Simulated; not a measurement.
# Calculated records

**Ca3TlP: relaxing a made-up structure**

It takes space group Pm-3m (No. 221, cubic). Conventional cell: a = 5.474 Å, b = 5.474 Å, c = 5.474 Å, α = 90.00°, β = 90.00°, γ = 90.00°. Nearest to Tl lie 12 Ca at 3.87 Å. Nearest to Ca lie 2 P at 2.74 Å and 8 Ca at 3.87 Å and 4 Tl at 3.87 Å. P has 6 Ca at 2.74 Å nearest. Farther neighbours are not listed.

| Item | Value |
| --- | --- |
| method | DFT, r2SCAN, plane-wave PAW, files of the set soft_1, scalar-relativistic, no spin, cell and ions relaxed at zero pressure; PAW set soft_1 (and 1 further level or step) |
| program | unnamed code |
| settings of one run | cutoff 500 eV, 5×5×5 k-mesh, Fermi-Dirac occupations, smearing width 0.05 eV, PAW set soft 1 |
| cost | 2 runs, 21 s in all on 4 threads of Arm Neoverse V1, shared host (the runs of this entry) |
| notes | Bands cross the Fermi level, so it is a metal or semimetal at this level. Spin-orbit coupling is left out, which can matter for elements this heavy. |
| space group, relaxed | Pm-3m |
| conventional cell | a = 5.474, b = 5.474, c = 5.474 Å; α = 90.0°, β = 90.0°, γ = 90.0° |
| volume per atom | 32.80 Å³ (guess 26.10) |

Ca3TlP relaxes to Pm-3m with a = 5.474, b = 5.474 and c = 5.474 Å. The guessed volume was 20 % too small.

[Hosts, paths, dates, database ids (printed as entryN), source tags and the programs' standing remarks are cut or masked in the printed files.]
